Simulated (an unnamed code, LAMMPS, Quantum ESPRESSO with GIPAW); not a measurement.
# From local structure to NMR parameters in Si4Al6Ca4O21

The model is an aluminosilicate glass of 35 atoms, Si4Al6Ca4O21, relaxed by DFT.

```
Si Al Ca O
1.0
     7.68450    0.00000    0.00000
     0.00000    7.68450    0.00000
     0.00000    0.00000    7.68450
Si Al Ca O
4 6 4 21
Direct
  0.54886 0.64359 0.19522
  0.99172 0.55040 0.93981
  0.11829 0.15763 0.25436
  0.81248 0.17917 0.01425
  0.21203 0.30978 0.68963
  0.45129 0.29888 0.01507
  0.66390 0.83498 0.87401
  0.87297 0.47146 0.43950
  0.19622 0.53275 0.33230
  0.84326 0.13276 0.63009
  0.52889 0.51000 0.65346
  0.50174 0.02526 0.33923
  0.90864 0.82774 0.28010
  0.19270 0.83828 0.65112
  0.75824 0.05568 0.84435
  0.17999 0.99695 0.37351
  0.28654 0.23473 0.15533
  0.03211 0.63904 0.46987
  0.01702 0.32968 0.32904
  0.38106 0.68490 0.31807
  0.97037 0.07391 0.11519
  0.30547 0.39517 0.49346
  0.50436 0.51819 0.03345
  0.87632 0.37014 0.96222
  0.77179 0.35070 0.59908
  0.41022 0.26150 0.79803
  0.06844 0.13014 0.68791
  0.63153 0.19412 0.12267
  0.08052 0.60635 0.12517
  0.48819 0.79149 0.73683
  0.14043 0.50815 0.79519
  0.70773 0.58010 0.32414
  0.85928 0.70376 0.86878
  0.61971 0.83012 0.11070
  0.76053 0.99543 0.47158
```

Atoms are numbered through the whole cell, in this order.

| atom | surroundings | further | mean bond (Å) | bridge angle (°) |
| --- | --- | --- | --- | --- |
| Si1 | Q4 | next 4 Al | 1.638 | 135 |
| Si2 | Q4 | next 3 Al, 1 Si | 1.642 | 150 |
| Si3 | Q3 | next 3 Al, 1 Si (an anion bridges three) | 1.637 | 148 |
| Si4 | Q4 | next 3 Al, 2 Si (an anion bridges three) | 1.635 | 136 |

**Question.** What NMR parameters does DFT with PBE give for these sites (GIPAW shieldings, PAW field gradients)?

Shifts follow from reference lines fitted to measured solids with this functional and these files. 29Si: δ = (307.4 − σ) / 1.249, zero at TMS, fitted to 10 measured sites in Al2Si2O5(OH)4, Al2SiO5, BaSiO3, Li2Si2O5, LiAlSi2O6, Mg3Si4O10(OH)2, SiO2, SrLi2SiO4 and Zn4Si2O7(OH)2·H2O, with a scatter of 1.5 ppm (standard error over the points kept). Those crystals were relaxed in atoms and cell by the unnamed code on the PAW set used for this model (soft_2). The σ that goes into the line is σ_iso plus the shape term of a spherical sample, 8.1 ppm here. No line is used for 43Ca: fewer than four measured compounds were at hand. The silicon line rests on four-coordinate oxides alone.

σ_iso is given with the printed shape term taken off. These nuclei have spin ½ and no quadrupolar coupling.

| atom | σ_iso (ppm) | span (ppm) | δ_iso (ppm) |
| --- | --- | --- | --- |
| Si1 | 401.8 | 43.3 | -82.1 |
| Si2 | 421.4 | 67.5 | -97.8 |
| Si3 | 414.9 | 97.5 | -92.6 |
| Si4 | 415.5 | 29.8 | -93.0 |

The mean 29Si shift doesn't fall clearly at every step from Q3 to Q4 here (+1.6 ppm per bridge), as the usual order would have it; the next neighbours differ from site to site, which moves the shift too. A cell this small, quenched at 100 K/ps, samples local units but gives no reliable shares of them. The cell's shape was held, which leaves principal stresses that differ by up to 6.9 GPa. The response used a single k-point, (¼, ¼, ¼). In tests on three oxide cells of about 25 atoms that left errors of 1 to 3.5 ppm on Si and Al, under 1 ppm on B, Li and H and 5 to 12 ppm on O (r.m.s., against a shifted 2×2×2 mesh); other nuclei were not tested. Spans missed by up to 10 ppm on Si and Al and by tens of ppm on O, so none are given for anions. The reference line of 29Si has a scatter of 1.5 ppm.

Measured cost of this study's runs, whether or not they are used above (PBE, Ca4Al6Si4O21, 35 atoms, k-mesh 1×1×1, cutoff 50 Ry), all on 4 MPI ranks of Arm Neoverse V1, shared host:

| program | run | wall time |
| --- | --- | --- |
| Quantum ESPRESSO's pw.x | SCF | 4.2 min |
| Quantum ESPRESSO's gipaw.x | NMR shieldings | 18 min |

Each time is that of one step. Some steps read the files of earlier runs, which need not all be listed here.

[Logs are printed without paths, hosts, clocks, repeated set-up lines and the standing remarks that a program may print on its own settings, such as how far it seeks lower states.]

[Hosts, paths, dates, database ids (printed as entryN), source tags and the programs' standing remarks are cut or masked in the printed files.]

[Where a shifted k mesh is named, it is that of the shielding runs; field gradients and relaxations by the unnamed code can have run on the unshifted mesh.]

[This study's Quantum ESPRESSO runs used a patched development version (8.0dev).]
